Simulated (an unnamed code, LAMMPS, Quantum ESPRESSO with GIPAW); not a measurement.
# Hf2Si11O26: from melt to NMR spectrum

Which local units give which NMR lines? A small periodic model is made and every site computed. The system is an amorphous hafnium silicate of 39 atoms, Hf2Si11O26.

## (1) Making the glass

A glass has no crystal structure to start from, so one is made by melting and cooling.

11 SiO2 and 2 ZrO2 are placed at random in a cube, melted at 3000 K and cooled at 20 K/ps under a pair potential with partial charges, then annealed from 600 K and put through a short minimisation. The parameters are a working set for making starting structures, not a validated force field for this composition.

Contents of glass.data:

```
glass

39 atoms
3 atom types

0 8.2962 xlo xhi
0 8.2962 ylo yhi
0 8.2962 zlo zhi

Masses

1 28.085 # Si
2 91.224 # Zr
3 15.999 # O

Atoms # charge

1 1 2.4000 1.0864 5.0528 7.0974
2 1 2.4000 8.2505 3.8428 2.6638
3 1 2.4000 3.7694 1.4841 7.4670
4 1 2.4000 7.3676 1.1728 7.8748
5 1 2.4000 8.2711 6.2311 6.1450
6 1 2.4000 1.6203 3.9691 3.8229
7 1 2.4000 2.0516 8.2871 2.4698
8 1 2.4000 6.7321 4.4359 3.4523
9 1 2.4000 6.7266 0.0378 6.4457
10 1 2.4000 1.4836 7.8067 4.4127
11 1 2.4000 4.2481 5.1340 1.7714
12 2 2.4000 3.8229 3.9860 6.6368
13 2 2.4000 2.8118 4.3710 5.1582
14 3 -1.2000 2.2934 0.0619 8.2858
15 3 -1.2000 6.4802 2.2771 4.8164
16 3 -1.2000 1.7241 2.1005 5.2319
17 3 -1.2000 1.1733 2.6284 1.4389
18 3 -1.2000 4.3165 7.7174 7.7361
19 3 -1.2000 7.4584 2.9090 1.0765
20 3 -1.2000 3.2973 1.2998 4.4471
21 3 -1.2000 5.3105 8.0945 1.8814
22 3 -1.2000 7.9424 1.7024 3.3748
23 3 -1.2000 5.2664 1.4088 5.7777
24 3 -1.2000 5.4712 2.5342 2.3314
[... 12 lines left out ...]
37 3 -1.2000 5.7684 4.0104 1.3775
38 3 -1.2000 0.3925 4.4283 5.5169
39 3 -1.2000 5.3572 3.9752 4.9083
```

Contents of in.glass:

```
units metal
atom_style charge
boundary p p p
read_data glass.data
pair_style hybrid/overlay coul/dsf 0.25 8.0 pedone 5.5
pair_coeff * * coul/dsf
pair_coeff 1 1 pedone 0 1 1 20 # Si-Si
pair_coeff 1 2 pedone 0 1 1 20 # Si-Zr
pair_coeff 1 3 pedone 0.340554 2.0067 2.1 1 # Si-O
pair_coeff 2 2 pedone 0 1 1 20 # Zr-Zr
pair_coeff 2 3 pedone 0.206237 2.479675 2.436997 1 # Zr-O
pair_coeff 3 3 pedone 0.042395 1.379316 3.618701 22 # O-O
neigh_modify every 1 delay 0 check yes one 4000
minimize 1e-6 1e-6 300 3000
reset_timestep 0
timestep 0.001
velocity all create 3000 5295 mom yes rot yes
thermo_style custom step temp pe press vol density
thermo 5000
fix 1 all nvt temp 3000 3000 0.1
run 20000
unfix 1
timestep 0.002
thermo 5625
dump 1 all custom 13500 quench.dump id type xs ys zs
dump_modify 1 sort id
fix 2 all nvt temp 3000 300 0.1
run 67500
unfix 2
undump 1
thermo 2500
fix 3 all npt temp 600 300 0.1 iso 1.0 1.0 1.0
run 15000
unfix 3
fix 4 all box/relax iso 0.0
minimize 1e-10 1e-8 2000 20000
write_dump all custom final.dump id type xs ys zs modify sort id
```

On the command line:

```console
lmp -in in.glass -log none -nocite
```

Numbers of over 12 decimals in the logs are rounded to 6 here.

The log of the run:

```text
LAMMPS
  orthogonal box = (0 0 0) to (8.2962 8.2962 8.2962)
  39 atoms
   Step          Temp          E_pair         E_mol          TotEng         Press
         0   0             -260.06255      0             -260.06255      237072.95
       101   0             -669.49248      0             -669.49248     -24442.666
101 steps with 39 atoms
Minimization stats:
  Stopping criterion = energy tolerance
  Energy initial, next-to-last, final =
     -260.062552875634   -669.49198359586  -669.492477624305
   Step          Temp          PotEng         Press          Volume        Density
         0   3000          -669.49248      3121.887       571.00201      2.6386975
      5000   3191.6051     -657.07821     -65408.866      571.00201      2.6386975
     10000   2942.5801     -658.59992      2119.4729      571.00201      2.6386975
     15000   3826.6234     -656.90323      7491.4269      571.00201      2.6386975
     20000   2472.0267     -657.07212     -30491.653      571.00201      2.6386975
20000 steps with 39 atoms
   Step          Temp          PotEng         Press          Volume        Density
     20000   2472.0267     -657.07212     -30491.653      571.00201      2.6386975
     22500   3281.6203     -658.35864      5328.854       571.00201      2.6386975
     28125   2880.6725     -661.23256      31756.452      571.00201      2.6386975
     33750   2149.0965     -663.77073     -7417.8458      571.00201      2.6386975
     39375   2605.5661     -665.98417      569.64388      571.00201      2.6386975
     45000   1713.6233     -665.8705      -8522.2972      571.00201      2.6386975
     50625   1517.8784     -666.62233     -26025.661      571.00201      2.6386975
     56250   1459.4534     -666.88287     -21737.54       571.00201      2.6386975
     61875   1274.9381     -667.79596     -29697.126      571.00201      2.6386975
     67500   1011.1445     -670.41914     -18630.797      571.00201      2.6386975
     73125   967.83711     -671.79476     -30005.058      571.00201      2.6386975
     78750   599.1941      -672.74959     -19989.557      571.00201      2.6386975
     84375   387.45213     -673.7851      -28063.451      571.00201      2.6386975
     87500   360.32056     -674.52097     -26798.365      571.00201      2.6386975
67500 steps with 39 atoms
   Step          Temp          PotEng         Press          Volume        Density
     87500   360.32056     -674.52097     -26798.365      571.00201      2.6386975
     90000   506.26512     -673.74706      17122.322      551.71638      2.7309351
     92500   540.40334     -673.43156      14855.606      548.88748      2.74501
     95000   397.63062     -673.61254     -16337.525      553.16789      2.7237691
     97500   285.41574     -673.89039     -17041.334      544.97811      2.7647011
    100000   282.33458     -674.4682       721.00769      553.49888      2.7221403
    102500   288.77948     -674.5592       5783.9446      544.80048      2.7656026
15000 steps with 39 atoms
WARNING: Energy due to 1 extra global DOFs will be included in minimizer energies
   Step          Temp          PotEng         Press          Volume        Density
    102500   288.77948     -674.5592       5783.9446      544.80048      2.7656026
    102562   288.77948     -675.77379      3490.2923      543.34215      2.7730255
62 steps with 39 atoms
Minimization stats:
  Stopping criterion = energy tolerance
  Energy initial, next-to-last, final =
     -674.559198987037  -675.773788147631  -675.773788162698
```

After the quench: Zr replaced by Hf.

## (2) Relaxing the model

Shieldings move by ppm for hundredths of an ångström, so the atoms must first be relaxed by DFT. Cell and atoms are free.

This step: DFT, PBE, plane waves, PAW, scalar-relativistic, relaxation; PAW set soft_1 (unnamed code).

Contents of input.yaml:

```yaml
crystal:
  lattice:
    - [8.1600182861, 0.0, 0.0]
    - [0.0, 8.1600182861, 0.0]
    - [0.0, 0.0, 8.1600182861]
  atoms:
    - { symbol: Hf, position: [0.428841, 0.684551, 0.740911] }
    - { symbol: Hf, position: [0.13759, 0.741978, 0.50008] }
    - { symbol: Si, position: [0.334729, 0.387568, 0.433619] }
    - { symbol: Si, position: [0.428519, 0.15315, 0.026766] }
    - { symbol: Si, position: [0.754403, 0.12549, 0.253758] }
    - { symbol: Si, position: [0.458709, 0.507814, 0.089785] }
    - { symbol: Si, position: [0.323081, 0.094771, 0.678835] }
    - { symbol: Si, position: [0.014458, 0.764816, 0.835968] }
    - { symbol: Si, position: [0.097553, 0.990558, 0.140976] }
    - { symbol: Si, position: [0.765486, 0.937321, 0.605632] }
    - { symbol: Si, position: [0.760381, 0.494331, 0.901973] }
    - { symbol: Si, position: [0.943418, 0.402524, 0.420383] }
    - { symbol: Si, position: [0.948733, 0.230289, 0.757124] }
    - { symbol: O, position: [0.626615, 0.828899, 0.674868] }
    - { symbol: O, position: [0.741233, 0.999939, 0.416814] }
    - { symbol: O, position: [0.880712, 0.335702, 0.907576] }
    - { symbol: O, position: [0.161424, 0.666263, 0.755968] }
    - { symbol: O, position: [0.141774, 0.349416, 0.385351] }
    - { symbol: O, position: [0.392883, 0.665493, 0.997702] }
    - { symbol: O, position: [0.922399, 0.081367, 0.161044] }
    - { symbol: O, position: [0.304078, 0.907566, 0.613785] }
    - { symbol: O, position: [0.429592, 0.079965, 0.844088] }
    - { symbol: O, position: [0.934419, 0.35978, 0.611067] }
    - { symbol: O, position: [0.946993, 0.84185, 0.646208] }
    - { symbol: O, position: [0.652027, 0.515449, 0.06271] }
    - { symbol: O, position: [0.87516, 0.650651, 0.892194] }
    - { symbol: O, position: [0.593027, 0.125539, 0.137567] }
    - { symbol: O, position: [0.334081, 0.570524, 0.523624] }
    - { symbol: O, position: [0.618795, 0.502155, 0.762901] }
    - { symbol: O, position: [0.118089, 0.885876, 0.300754] }
    - { symbol: O, position: [0.267206, 0.088855, 0.117128] }
    - { symbol: O, position: [0.397537, 0.345966, 0.990739] }
    - { symbol: O, position: [0.06927, 0.888851, 0.970023] }
    - { symbol: O, position: [0.424334, 0.441678, 0.270437] }
    - { symbol: O, position: [0.135639, 0.158398, 0.735408] }
    - { symbol: O, position: [0.812835, 0.094634, 0.715608] }
    - { symbol: O, position: [0.803235, 0.301642, 0.33241] }
    - { symbol: O, position: [0.384685, 0.231878, 0.546305] }
    - { symbol: O, position: [0.958396, 0.591511, 0.40488] }
  symmetry: { detect: false }
kpoints:
  mp_grid: { grid: [2, 2, 2] }
scf:
  occupations: { method: fermi_dirac, width: 0.05 }
hamiltonian:
  xc: pbe
  pseudopotentials: { kind: paw, paw: { folder: soft_1 } }
output:
  forces: true
  stress: true
relax:
  f_tol: 0.04
  max_steps: 150
  escape_saddle: false
  cell: { stress_tol: 0.4, fix: [] }
```

On the command line:

```console
dft run input.yaml --threads 4 --pin off --max-ram 16384MiB --backend cpu --events-out ev --progress --plain --runs-dir out
```

The log of the run:

```text
Engine: dft, aarch64-unknown-linux-gnu
Pseudopotentials: kind: paw
Pseudopotential: Hf, paw, valence charge 26, recommended cutoff 420 eV (normal), soft_1/Hf.paw
Pseudopotential: Si, paw, valence charge 4, recommended cutoff 420 eV (normal), soft_1/Si.paw
Pseudopotential: O, paw, valence charge 6, recommended cutoff 420 eV (normal), soft_1/O.paw
Functional definition: PBE
  parameter kappa = 0.804
  parameter beta = 0.066725
  exchange = pbe_x(kappa = kappa, mu = beta*pi^2/3)
  correlation = pbe_c(beta = beta)
Crystal: 39 atoms, lattice volume = 543.342 Å³
Basis set: ecut = 420 eV, 10635 PW (Γ), exchange–correlation on 120×120×120 points (8 copies of the dense FFT grid, shifted against one another)
Bands: 165, of which v1, the nominal top of the filled ones, is band 126 counted from 1 (125 counted from 0)
Symmetry: 1 space group operations
k-points: 8
Non-local potential: Hf, projectors of the file, l = 0: 3, l = 1: 2, l = 2: 2, l = 3: 3
Non-local potential: Si, projectors of the file, l = 0: 2, l = 1: 2, l = 2: 1
Non-local potential: O, projectors of the file, l = 0: 2, l = 1: 2, l = 2: 1
PAW form: soft (Blöchl's): semilocal exchange-correlation on the pseudo side does not see the compensation charge
PAW one-centre angular grid: Hf, 590 points (default); XC on 64 Gauss nodes
PAW one-centre angular grid: Si, 110 points (default); XC on 64 Gauss nodes
PAW one-centre angular grid: O, 110 points (default); XC on 64 Gauss nodes
Initial density: superposition of atomic densities (chi_scale 0.1, normalization cell, long waves 6 % of neutral atoms (reshape's long-wave potential 1.06 eV rms, cloud 2.41 Å wide))
Initial wavefunctions: pseudopotential atomic-orbital guess
Functional: x = pbe(κ = 0.804, μ = 0.219515), c = pbe(β = 0.066725)
SCF iter   1: F=—  HF=-53290.723426 eV  |F-HF|=—  |Δ(HF+E_count)|=         —  Δρ=1.90e-1  dr2=7.68e2  ethr=3.10e-3  ⟨swp⟩=6.2  Hψ=5849  notcnv=0  defer=124
preconditioner: auto → LDOS  [metal: Δε(μ)=0.013 eV  Ē_g=14.806 eV  σ=0.050 eV  W_gap=0.06  n_scr=122 (ndim 8)  ℏωp=23.0 eV  f_vac=0.125  D(μ)=25.44/eV (n_scr^D=250)  β→1.0]
SCF iter   2: F=—  HF=-53246.298421 eV  |F-HF|=—  |Δ(HF+E_count)|=    4.44e1  Δρ=1.27e-1  dr2=5.11e1  ethr=3.10e-3  ⟨swp⟩=6.9  Hψ=3964  notcnv=0  defer=189
preconditioner: auto → Resta (q_TF=auto, 2.400 Å⁻¹)  ε∞=3.5  [insulator: Δε(μ)=2.955 eV  Ē_g=15.692 eV  σ=0.050 eV  W_gap=1.00  n_scr=122 (ndim 8)  ℏωp=24.8 eV  f_vac=0.202  D(μ)=0.00/eV (n_scr^D=0)  ε∞_Penn≈3.5  vacuum switching on, ρ_ref=1.8e-2 e/Å³  β→0.5]
SCF iter   3: F=—  HF=-53236.366742 eV  |F-HF|=—  |Δ(HF+E_count)|=    9.93e0  Δρ=5.59e-2  dr2=1.52e1  ethr=3.10e-3  ⟨swp⟩=4.0  Hψ=3370  notcnv=0  defer=268
SCF iter   4: F=—  HF=-53233.799060 eV  |F-HF|=—  |Δ(HF+E_count)|=    2.57e0  Δρ=2.10e-2  dr2=3.68e0  ethr=3.10e-3  ⟨swp⟩=3.9  Hψ=2674  notcnv=0  defer=247
SCF iter   5: F=—  HF=-53233.158991 eV  |F-HF|=—  |Δ(HF+E_count)|=   6.40e-1  Δρ=1.07e-2  dr2=1.28e0  ethr=1.46e-3  ⟨swp⟩=6.1  Hψ=3805  notcnv=0  defer=244
SCF iter   6: F=—  HF=-53232.858221 eV  |F-HF|=—  |Δ(HF+E_count)|=   3.01e-1  Δρ=4.95e-3  dr2=2.64e-1  ethr=5.07e-4  ⟨swp⟩=4.8  Hψ=2505  notcnv=0  defer=244
SCF iter   7: F=—  HF=-53232.773829 eV  |F-HF|=—  |Δ(HF+E_count)|=   8.44e-2  Δρ=1.64e-3  dr2=1.39e-2  ethr=1.05e-4  ⟨swp⟩=3.6  Hψ=2382  notcnv=0  defer=247
SCF iter   8: F=—  HF=-53232.772074 eV  |F-HF|=—  |Δ(HF+E_count)|=   1.76e-3  Δρ=1.13e-3  dr2=5.59e-3  ethr=5.53e-6  ⟨swp⟩=3.0  Hψ=2318  notcnv=0  defer=246
SCF iter   9: F=—  HF=-53232.770806 eV  |F-HF|=—  |Δ(HF+E_count)|=   1.27e-3  Δρ=2.53e-4  dr2=2.69e-4  ethr=2.22e-6  ⟨swp⟩=2.0  Hψ=1980  notcnv=0  defer=246
SCF iter  10: F=—  HF=-53232.770802 eV  |F-HF|=—  |Δ(HF+E_count)|=   4.26e-6  Δρ=9.25e-5  dr2=3.92e-5  ethr=1.07e-7  ⟨swp⟩=2.0  Hψ=2072  notcnv=0  defer=246
[...]
Free energy (F): -53236.280125 eV
Harris-Foulkes:  -53236.280125 eV  (|F-HF|=4.58e-10)
Internal energy: -53236.280125 eV  (E = F + TS)
E sigma→0 (E₀):  -53236.280125 eV
Fermi energy:    5.332465 eV
--- Per-component energies (eV) ---
  E_band       = -1581.883265
  E_kinetic    = 5742.766716
  E_local      = -35410.550042  (includes V_loc(G=0)·N_el)
  E_nonlocal   = 1726.574128
  E_hartree    = 15540.265309
  E_xc         = -3024.641818
  E_vxc        = -3422.499193  (∫ρ·V_xc dr)
  E_paw        = -25280.133586  (= ΣΔE_a)
  E_vpaw       = -1298.723165  (= ΣTr[D̂ρ^β])
  E_aug_tail   = 0.021477  (compensation charges beyond the density's cutoff)
  E_ewald      = -12530.582308
  E_smearing   = -0.000000  (= −TS)
  E_closure    = 0.000000  (closes the sum)
  Σ components = -53236.280125   (vs F -53236.280125, Δ=0.00e0)
--- Forces (eV/Å), atoms counted from 1 ---
  atom   1  Hf     0.01429289    -0.00369817     0.00864964
  atom   2  Hf     0.01214877     0.00848937     0.00455662
  atom   3  Si     0.00281053    -0.00788705     0.00176064
  atom   4  Si    -0.00149800    -0.00088452    -0.00270234
  atom   5  Si     0.00318361     0.00940309     0.00195984
  atom   6  Si     0.00697080    -0.00265151     0.00470855
  atom   7  Si     0.00044040     0.00174468     0.00552210
  atom   8  Si    -0.00054557     0.00740209    -0.01317073
  atom   9  Si     0.00253320    -0.00089019     0.01253305
  atom  10  Si    -0.00496523     0.00468519    -0.00054519
  atom  11  Si    -0.00474853    -0.00639327     0.00402764
  atom  12  Si    -0.00238747    -0.00718799    -0.00520152
  atom  13  Si     0.00641965     0.00178506    -0.00182904
  atom  14  O      0.00313688    -0.00164042    -0.00215954
[...]
atom  35  O     -0.00254463     0.00001125    -0.00127515
  atom  36  O     -0.00024496    -0.00474575    -0.00068680
  atom  37  O     -0.00063750    -0.00159153     0.00057865
  atom  38  O      0.00087630     0.00305235     0.00088719
  atom  39  O     -0.00440398    -0.00318682     0.00414830
  max |Σ_I F_I| component: 2.03e-5 eV/Å
--- Stress (GPa, compression-positive) ---
       -0.019067      -0.032029      -0.014592
       -0.032032       0.049130       0.012722
       -0.014591       0.012721      -0.020955
  P = ⅓ Tr σ = 0.0030 GPa (0.030 kbar)
--- Relaxed structure (15 steps of the walk, 15 accepted, 2 SCFs on fresh bases) ---
  F+E_penalty+E_count = -53236.28012531 eV   max|allowed force component| = 1.429e-2 eV/Å   (the final SCF, on the basis selected at the relaxed cell)
  cell:  # Å, volume = 554.5617 Å³
    - [7.888578, -0.314911, -0.391096]
    - [-0.314911, 8.619253, 0.132626]
    - [-0.391096, 0.132626, 8.188974]
  atoms:
    - { symbol: Hf, position: [0.449945, 0.660859, 0.761368] }
    - { symbol: Hf, position: [0.122091, 0.759116, 0.484253] }
    - { symbol: Si, position: [0.317946, 0.417452, 0.435589] }
    - { symbol: Si, position: [0.433318, 0.142920, 0.019576] }
    - { symbol: Si, position: [0.772933, 0.103422, 0.258761] }
    - { symbol: Si, position: [0.498523, 0.483981, 0.108290] }
    - { symbol: Si, position: [0.281206, 0.128682, 0.671336] }
    - { symbol: Si, position: [0.022397, 0.767236, 0.827651] }
    - { symbol: Si, position: [0.104435, 0.968268, 0.133727] }
    - { symbol: Si, position: [0.749430, 0.934816, 0.604253] }
    - { symbol: Si, position: [0.781262, 0.481392, 0.921616] }
    - { symbol: Si, position: [0.939399, 0.410112, 0.414676] }
    - { symbol: Si, position: [0.929037, 0.241052, 0.747701] }
    - { symbol: O, position: [0.585999, 0.837860, 0.671275] }
    - { symbol: O, position: [0.733935, 0.974326, 0.407909] }
    - { symbol: O, position: [0.869356, 0.316568, 0.911221] }
    - { symbol: O, position: [0.193513, 0.721196, 0.752391] }
    - { symbol: O, position: [0.125065, 0.368183, 0.356462] }
    - { symbol: O, position: [0.431871, 0.635569, 1.004373] }
    - { symbol: O, position: [0.947262, 0.059146, 0.188518] }
    - { symbol: O, position: [0.221306, 0.983090, 0.554897] }
    - { symbol: O, position: [0.415012, 0.081044, 0.830890] }
    - { symbol: O, position: [0.922121, 0.379281, 0.610059] }
    - { symbol: O, position: [0.916075, 0.821963, 0.646647] }
    - { symbol: O, position: [0.706336, 0.491704, 0.099904] }
    - { symbol: O, position: [0.931280, 0.620558, 0.915639] }
    - { symbol: O, position: [0.612239, 0.092267, 0.117883] }
[...]
- { symbol: O, position: [0.123166, 0.190708, 0.762979] }
    - { symbol: O, position: [0.793715, 0.093130, 0.704165] }
    - { symbol: O, position: [0.800375, 0.279594, 0.327842] }
    - { symbol: O, position: [0.371414, 0.278843, 0.568141] }
    - { symbol: O, position: [0.938219, 0.597834, 0.400620] }
[key lines of the parts left out:]
SCF converged after 4 iterations
```

Wall time 5 min (4 threads of Arm Neoverse V1, shared host); peak memory 2.1 GiB; 19 min of CPU time.

Relaxation path:

```csv
step,energy less that of the first step (eV),largest force component (eV/Å),pressure (GPa),volume (Å³)
1,0.0000,3.2494,4.57,543.34
2,-1.9036,1.9850,2.54,549.28
3,-2.7320,0.6439,-0.33,556.73
4,-3.0586,0.4884,0.13,553.06
5,-3.1473,0.3404,-0.03,552.86
6,-3.2372,0.2370,-0.05,552.67
7,-3.2528,0.3231,-0.43,553.69
8,-3.3406,0.0932,-0.05,552.87
9,-3.3615,0.0653,0.02,551.37
10,-3.3639,0.0799,0.00,551.36
11,-3.3641,0.0941,-0.05,551.26
12,-3.3652,0.0228,0.01,551.04
13*,-3.4907,0.0235,0.33,551.04
14,-3.4920,0.1241,-0.13,556.50
15,-3.5007,0.0651,0.05,554.46
16,-3.5011,0.0145,-0.01,554.56
17*,-3.5097,0.0143,0.00,554.56
```

Relaxation steps marked * repeat the geometry before them on a plane-wave basis chosen anew for their cell, so energy and pressure can jump there.

```csv
cell as run,before,after,change
a (Å),8.160,7.905,-3.1 %
b (Å),8.160,8.626,+5.7 %
c (Å),8.160,8.199,+0.5 %
α (°),90.00,88.09,-2.1 %
β (°),90.00,95.60,+6.2 %
γ (°),90.00,94.42,+4.9 %
volume (Å³/atom),13.93,14.22,+2.1 %
```

The atoms that moved most (Å, as changes of fractional coordinates times the final cell):

```csv
atom,dx,dy,dz,length
O21,-0.654,0.669,-0.440,1.034
O30,0.257,-0.546,-0.374,0.709
O25,0.421,-0.217,0.280,0.551
O26,0.443,-0.274,0.166,0.547
O17,0.237,0.463,-0.035,0.521
O38,-0.128,0.412,0.190,0.471
Si7,-0.338,0.304,-0.041,0.457
O19,0.314,-0.269,0.035,0.415
```

The relaxed structure:

```cif
data_structure
_symmetry_space_group_name_H-M 'P 1'
_symmetry_Int_Tables_number 1
_cell_length_a 7.9045
_cell_length_b 8.6260
_cell_length_c 8.1994
_cell_angle_alpha 88.094
_cell_angle_beta 95.604
_cell_angle_gamma 94.416
_cell_volume 554.56
loop_
_atom_site_label
_atom_site_type_symbol
_atom_site_fract_x
_atom_site_fract_y
_atom_site_fract_z
_atom_site_occupancy
Hf1 Hf 0.44994 0.66086 0.76137 1
Hf2 Hf 0.12209 0.75912 0.48425 1
Si3 Si 0.31795 0.41745 0.43559 1
Si4 Si 0.43332 0.14292 0.01958 1
Si5 Si 0.77293 0.10342 0.25876 1
Si6 Si 0.49852 0.48398 0.10829 1
Si7 Si 0.28121 0.12868 0.67134 1
Si8 Si 0.02240 0.76724 0.82765 1
Si9 Si 0.10444 0.96827 0.13373 1
Si10 Si 0.74943 0.93482 0.60425 1
Si11 Si 0.78126 0.48139 0.92162 1
Si12 Si 0.93940 0.41011 0.41468 1
Si13 Si 0.92904 0.24105 0.74770 1
O14 O 0.58600 0.83786 0.67127 1
O15 O 0.73393 0.97433 0.40791 1
O16 O 0.86936 0.31657 0.91122 1
O17 O 0.19351 0.72120 0.75239 1
O18 O 0.12507 0.36818 0.35646 1
O19 O 0.43187 0.63557 0.00437 1
O20 O 0.94726 0.05915 0.18852 1
O21 O 0.22131 0.98309 0.55490 1
O22 O 0.41501 0.08104 0.83089 1
O23 O 0.92212 0.37928 0.61006 1
O24 O 0.91608 0.82196 0.64665 1
O25 O 0.70634 0.49170 0.09990 1
O26 O 0.93128 0.62056 0.91564 1
O27 O 0.61224 0.09227 0.11788 1
O28 O 0.31347 0.58740 0.53065 1
O29 O 0.62927 0.51252 0.77684 1
O30 O 0.14605 0.82427 0.25747 1
O31 O 0.27797 0.07907 0.12523 1
O32 O 0.42095 0.33033 0.00696 1
O33 O 0.04336 0.91118 0.94733 1
O34 O 0.45109 0.45808 0.29787 1
O35 O 0.12317 0.19071 0.76298 1
O36 O 0.79372 0.09313 0.70417 1
O37 O 0.80038 0.27959 0.32784 1
O38 O 0.37141 0.27884 0.56814 1
O39 O 0.93822 0.59783 0.40062 1
```

[end of part 1 of 3]

[Banner, clock, file and message-heading lines were taken out of the pw.x and gipaw.x logs.]

[Logs are printed without paths, hosts, clocks, repeated set-up lines and the standing remarks that a program may print on its own settings, such as how far it seeks lower states.]

[Hosts, paths, dates, database ids (printed as entryN), source tags and the programs' standing remarks are cut or masked in the printed files.]

[Where a shifted k mesh is named, it is that of the shielding runs; field gradients and relaxations by the unnamed code can have run on the unshifted mesh.]

[This study's Quantum ESPRESSO runs used a patched development version (8.0dev).]
